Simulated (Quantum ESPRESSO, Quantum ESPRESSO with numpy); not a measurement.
## Sr2TeSe (invented, alpha-NaFeO2 type): electron mobility, acoustic against temperature, fitted and tested on a withheld row

System: Sr2TeSe (invented, alpha-NaFeO2 type), 1 Se, 1 Te and 2 Sr in the cell, space group R-3m. Cell as run: a = 7.986, b = 7.986, c = 7.986 Å, angles 33.4, 33.4, 33.4°, 4 atoms. From the study “Sr2TeSe (invented, alpha-NaFeO2 type): polar coupling, polarons and model mobilities”.

Method: DFT PBE, scalar-relativistic, plane waves, GBRV ultrasoft pseudopotentials (Quantum ESPRESSO 7.5). Settings shared by all rows: cutoff 40 Ry, fixed occupations. The continuum model cannot tell whether a carrier traps itself on a few atoms, as holes do in many halides and oxides. Two models stand side by side: the polaron model dresses the carrier and counts polar modes alone, while the relaxation-time model keeps the bare mass and adds acoustic and impurity scattering, so their mobilities need not agree. Hellwarth's formula also reads low where kT is well under the phonon energy, by about 3kT/2ħω. These are closed-form models on parabolic, isotropic bands, good for trends.

Models at n = N_ionised = 1e16 cm^-3; no intervalley or optical deformation scattering.

The table, with one value held back:

```csv
temperature (K),"electron mobility, acoustic (cm²/Vs)"
100,6560
150,3570
200,2320
300,1260
400,820
500,?
700,354
```

**Question.** Fit the rows given and predict the electron mobility, acoustic at temperature = 500 K.

**Law.** Phonon-limited mobilities often follow a power of the temperature over a limited range, a straight line of ln μ against ln T. Only rows from 200 K up are used. In symbols, ln μ = c0 + c1 ln T, with electron mobility, acoustic in cm²/Vs.

**Fit.** Least squares on 4 rows: the means are 5.88617 for ln T and 6.8667 for ln μ; the sums about the means are Sxx = 0.832076 and Sxy = -1.24828. So c1 = Sxy/Sxx = -1.5002 and c0 = 6.8667 − c1 × 5.88617 = 15.697.

```csv
temperature (K),ln T,ln μ,computed,fit,computed − fit
200,5.2983,7.7493,2320,2318.1,1.9
300,5.7038,7.1389,1260,1261.6,-1.6
400,5.9915,6.7093,820,819.4,0.6
700,6.5511,5.8693,354,353.9,0.1
```

The exponent is c1 = -1.5, so μ goes as T^-1.5 over this range. This recovers the T^(−3/2) law that the deformation-potential formula has built in.

**Prediction.** At temperature = 500 K, ln T = 6.2146, the fit gives ln μ = 6.3739, so the law predicts 586.3 cm²/Vs. The computed value is 587 cm²/Vs, within one unit of its last digit of the prediction. The row lies between fitted rows, so this is an interpolation.

Wall times in the study that this comes from, which may hold more runs than are used here (PBE, Sr2TeSe, 4 atoms, cutoff 40 Ry), on shared hosts:

| program | run | k-mesh | dense mesh | hardware | runs | wall time |
| --- | --- | --- | --- | --- | --- | --- |
| Quantum ESPRESSO's pw.x | SCF | 6×6×6 | – | 4 MPI ranks of Arm Neoverse V1 | 2 | 35 to 44 s each |
| Quantum ESPRESSO's pw.x | cell relaxation | 6×6×6 | – | 4 MPI ranks of Arm Neoverse V1 | 1 | 6.8 min |
| Quantum ESPRESSO's pw.x | states at fixed density | 12×12×12 | 12×12×12 | 4 MPI ranks of Arm Neoverse V1 | 1 | 3.6 min |
| Quantum ESPRESSO's pw.x | bands at fixed density | – | – | 4 MPI ranks of Arm Neoverse V1 | 8 | 8.1 s to 2.4 min each |
| Quantum ESPRESSO's pw.x | relaxation of atoms | 6×6×6 | – | 4 MPI ranks of Arm Neoverse V1 | 6 | 93 s to 4 min each |
| Quantum ESPRESSO's ph.x | phonons by linear response | 6×6×6 | – | 4 MPI ranks of Arm Neoverse V1 | 1 | 23 min |
| Quantum ESPRESSO's dynmat.x | zone-centre modes, IR and Raman | 6×6×6 | – | 1 thread of Arm Neoverse V1 | 3 | 0.46 s each |

Each time is that of one step. Some steps read the files of earlier runs, which need not all be listed here.

[Launcher and loader lines and one remark on files are left out of these logs.]

[Logs are printed without paths, hosts, clocks, repeated set-up lines and the standing remarks that a program may print on its own settings, such as how far it seeks lower states.]

[Hosts, paths, dates, database ids (printed as entryN), source tags and the programs' standing remarks are cut or masked in the printed files.]
